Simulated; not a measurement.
# Ge(111) slab, H on both faces (54 atoms): from LDA to hybrid functionals, part 3 of 3

What does exact exchange change in Ge(111) slab, H on both faces (54 atoms)?

Kohn-Sham DFT, PBE, PAW (set soft_2), plane waves.

The cell: 36 Ge and 18 H. The Brillouin zone is sampled at Γ only, in a cell whose shortest periodic width is 10 Å.

So far. Step 6 (Functional PBE0): Forces differ from the reference by 67 meV/Å r.m.s., 18 % of their size; the gap by +1.5 eV. It took 5.6 min and 21 cycles; the reference's time can't be set against it, since the two runs asked for unlike analyses. Step 7 (Functional PBEsol): Forces differ from the reference by 60 meV/Å r.m.s., 16 % of their size; the gap by -0.062 eV.

## Step 9: The reference in detail (continued)

Valence density in the ca plane at fractional y = 0.000, with atoms of Ge and H within 0.2 Å of it. It is the smooth field of the valence electrons, not physical close to the nuclei.

Ten steps, logarithmic in the rise over the least value, from '0' (0 e/Å³) to '9' (34 e/Å³), each cell a mean:
```
00000001222586210000000000000000000000000000
00000000011122110000000000000000000000000000
00000000000011100000011100000000000000000000
00000000000001100000111110000000000000000000
00000000000001110000111110000000000000000000
00000000000111110000000000000000000000000000
00000000111343210000000000000000000000000000
00000002323698310000000000000000000000000000
00000001222586310000000000000000000000000000
00000000001122110000000000000000000000000000
00000000000011100000011100000000000000000000
00000000000000100000111110000000000000000000
00000000000001100000111110000000000000000000
00000000000111100000000000000000000000000000
00000000111343110000000000000000000000000000
00000002323797310000000000000000000000000000
00000001222686210000000000000000000000000000
00000000001222110000000000000000000000000000
00000000000011100000011100000000000000000000
00000000000001110000111110000000000000000000
00000000000001110000111110000000000000000000
00000000000111100000000000000000000000000000
00000000111343110000000000000000000000000000
00000001333797310000000000000000000000000000
```
Columns run along c (16.0 Å, from fractional 0.16 to 1.00 of the cell), rows up along a (12.0 Å). Atoms in or near the plane, at fractional coordinates: Ge at (0.39, 0.67), Ge at (0.39, 0.00), Ge at (0.39, 0.33), H at (0.31, 0.67), H at (0.31, 0.00), H at (0.31, 0.34).

Mean Löwdin charges: Ge +0.05, H -0.03 e. Charges this small depend on the projection, at times even in sign. The largest share in the top eV of filled states is Ge p (100 % of the projected weight), and in the lowest eV of empty states Ge p (56 % of the projected weight). The potential stands 4.25 eV above the highest filled level over the upper face and 4.25 eV under the lower one, a reading of the ionisation potential at this level on the run's k-points.

## Step 10: Structure statistics

These statistics describe the geometry on which the runs were made.

Normalised to the volume that the atoms fill. Pair distribution functions g(r), in bins of 0.2 Å:

| r (Å) | total | Ge-Ge | Ge-H | H-H |
| --- | --- | --- | --- | --- |
| 1.40 | 0.29 | 0.00 | 0.65 | 0.00 |
| 1.60 | 2.12 | 0.00 | 4.78 | 0.00 |
| 1.80 | 0.00 | 0.00 | 0.00 | 0.00 |
| 2.00 | 0.00 | 0.00 | 0.00 | 0.00 |
| 2.20 | 0.00 | 0.00 | 0.00 | 0.00 |
| 2.40 | 3.28 | 7.35 | 0.00 | 0.00 |
| 2.60 | 0.00 | 0.00 | 0.00 | 0.00 |
| 2.80 | 0.00 | 0.00 | 0.00 | 0.00 |
| 3.00 | 0.00 | 0.00 | 0.00 | 0.00 |
| 3.20 | 0.91 | 0.00 | 2.04 | 0.00 |
| 3.40 | 0.65 | 0.00 | 1.47 | 0.00 |
| 3.60 | 0.00 | 0.00 | 0.00 | 0.00 |
| 3.80 | 0.00 | 0.00 | 0.00 | 0.00 |
| 4.00 | 4.21 | 7.12 | 0.00 | 9.50 |
| 4.20 | 1.44 | 0.00 | 3.24 | 0.00 |
| 4.40 | 0.40 | 0.00 | 0.90 | 0.00 |
| 4.60 | 1.21 | 2.71 | 0.00 | 0.00 |
| 4.80 | 0.71 | 1.60 | 0.00 | 0.00 |
| 5.00 | 0.00 | 0.00 | 0.00 | 0.00 |
| 5.20 | 0.74 | 0.00 | 1.67 | 0.00 |
| 5.40 | 0.48 | 0.00 | 1.08 | 0.00 |
| 5.60 | 0.50 | 1.12 | 0.00 | 0.00 |
| 5.80 | 0.03 | 0.06 | 0.00 | 0.00 |
| 6.00 | 0.39 | 0.00 | 0.88 | 0.00 |
| 6.20 | 1.18 | 2.50 | 0.15 | 0.00 |
| 6.40 | 0.04 | 0.00 | 0.08 | 0.00 |
| 6.60 | 1.12 | 0.00 | 2.53 | 0.00 |
| 6.80 | 0.27 | 0.49 | 0.02 | 0.42 |

Bonds by pair of elements; cutoffs follow the first minimum of g(r), held within bounds set by covalent radii, and pairs that aren't listed don't count as bonded:

| pair A-B | cutoff (Å) | bonds | mean length (Å) | spread (Å) | shortest (Å) | B about A | A about B |
| --- | --- | --- | --- | --- | --- | --- | --- |
| Ge-Ge | 2.88 | 63 | 2.45 | 0.024 | 2.39 | 3.5 | 3.5 |
| Ge-H | 1.89 | 18 | 1.53 | 0.023 | 1.47 | 0.5 | 1 |

How many atoms have how many bonded neighbours:

| element | mean | 1 | 4 |
| --- | --- | --- | --- |
| Ge | 4 | 0 | 36 |
| H | 1 | 18 | 0 |

For some of the pairs, g(r) has its first main peak near 2.45 Å (Ge-Ge), 1.53 Å (Ge-H) and 4.00 Å (H-H). By these cutoffs all Ge atoms have 4 and all H atoms have 1 bonded neighbour.

Local excerpt of 14 atoms (numbers count through the whole input) about Ge10, which bears the longest force; x, y, z are measured from there.

| atom | x | y | z | distance (Å) | bonds | Löwdin charge (e) | Fx | Fy | Fz (eV/Å) |
| --- | --- | --- | --- | --- | --- | --- | --- | --- | --- |
| Ge10 | 0.00 | 0.00 | 0.00 | 0.00 | 4 | 0.09 | -0.19 | 0.27 | 1.55 |
| H41 | -0.02 | 0.02 | -1.49 | 1.49 | 1 | -0.02 | 0.02 | 0.00 | -1.04 |
| Ge21 | 2.00 | -1.12 | 0.87 | 2.46 | 4 | 0.02 | -0.25 | -0.47 | -0.69 |
| Ge9 | -2.02 | -1.13 | 0.87 | 2.48 | 4 | 0.01 | 0.44 | -0.01 | -0.26 |
| Ge33 | -0.03 | 2.34 | 0.87 | 2.50 | 4 | 0.01 | 0.25 | -0.19 | -0.62 |
| Ge6 | -1.99 | -3.44 | 0.03 | 3.97 | 4 | 0.08 | -0.55 | -0.10 | 0.34 |
| Ge22 | 3.98 | -0.01 | 0.00 | 3.98 | 4 | 0.09 | 0.23 | 0.30 | 0.61 |
| Ge2 | -3.99 | 0.04 | 0.04 | 3.99 | 4 | 0.09 | -0.33 | -0.23 | 0.06 |
| Ge18 | 1.97 | -3.48 | 0.03 | 4.00 | 4 | 0.08 | 0.09 | 0.41 | 0.31 |
| Ge24 | 1.99 | -1.15 | 3.27 | 4.00 | 4 | 0.02 | 0.24 | 0.22 | 0.57 |
| Ge34 | 2.00 | 3.48 | 0.01 | 4.01 | 4 | 0.09 | -0.25 | -0.09 | 0.96 |
| Ge36 | -0.02 | 2.31 | 3.30 | 4.03 | 4 | 0.02 | 0.26 | 0.03 | 0.26 |
| Ge12 | -1.99 | -1.14 | 3.32 | 4.03 | 4 | 0.02 | -0.02 | 0.18 | -0.04 |
| Ge26 | -2.02 | 3.51 | 0.02 | 4.04 | 4 | 0.09 | 0.04 | -0.14 | 1.46 |

The column of bonds counts only the pairs Ge-Ge within 2.88 Å, Ge-H within 1.89 Å; other neighbours, such as metal atoms beside each other in a compound, aren't counted, and periodic images can show an atom twice.

## Step 11: Summary of results

| Quantity | Value |
| --- | --- |
| free energy per atom | -2868.3919 eV/atom |
| r.m.s. force component | 0.3714 eV/Å |
| gap (highest filled to lowest empty level) | 0.7612 eV |
| potential in mid-vacuum, over the Fermi level | 3.871 eV |
| wall time of the 6 DFT runs | 13 min |

What this shows: In order of size, the gap is 0.610 eV (LDA), 0.700 eV (PBEsol), 0.761 eV (PBE), 1.08 eV (r2SCAN), 1.58 eV (HSE06) and 2.29 eV (PBE0). Among the changes of functional, dispersion, potentials or spin set against this reference, functional LDA moves the forces most, by 100 meV/Å r.m.s. (27 %). The gap changes by +0.82 eV with HSE06.

Between filled and empty levels lie 0.761 eV at Γ alone; the mesh holds the band edges only if they fold onto it, so the gap at this level can be narrower or closed, and states at the surface or the caps may set it. The potential stands 4.25 eV above the highest filled level over the upper face and 4.25 eV under the lower one, a reading of the ionisation potential at this level on the run's k-points. Counting bonds as in the table, all Ge atoms have 4 and all H atoms have 1 bonded neighbour.

**Limits.** The geometry was built by rule, was displaced at random and isn't relaxed at this level: its force components are 0.37 eV/Å r.m.s.

Measured cost of this study's runs, whether or not they are used above (SCF and DOS, Ge2H, 54 atoms, k-mesh 1×1×1), all on 4 threads of Arm Neoverse V2, shared host:

| level | cutoff | wall time |
| --- | --- | --- |
| PBE | 420 eV | 24 s |
| HSE06 | 420 eV | 5.4 min |
| r2SCAN | 500 eV | 63 s |
| LDA | 420 eV | 20 s |
| PBE0 | 420 eV | 5.6 min |
| PBEsol | 420 eV | 21 s |

[Logs are printed without paths, hosts, clocks, repeated set-up lines and the standing remarks that a program may print on its own settings, such as how far it seeks lower states.]

[Hosts, paths, dates, database ids (printed as entryN), source tags and the programs' standing remarks are cut or masked in the printed files.]
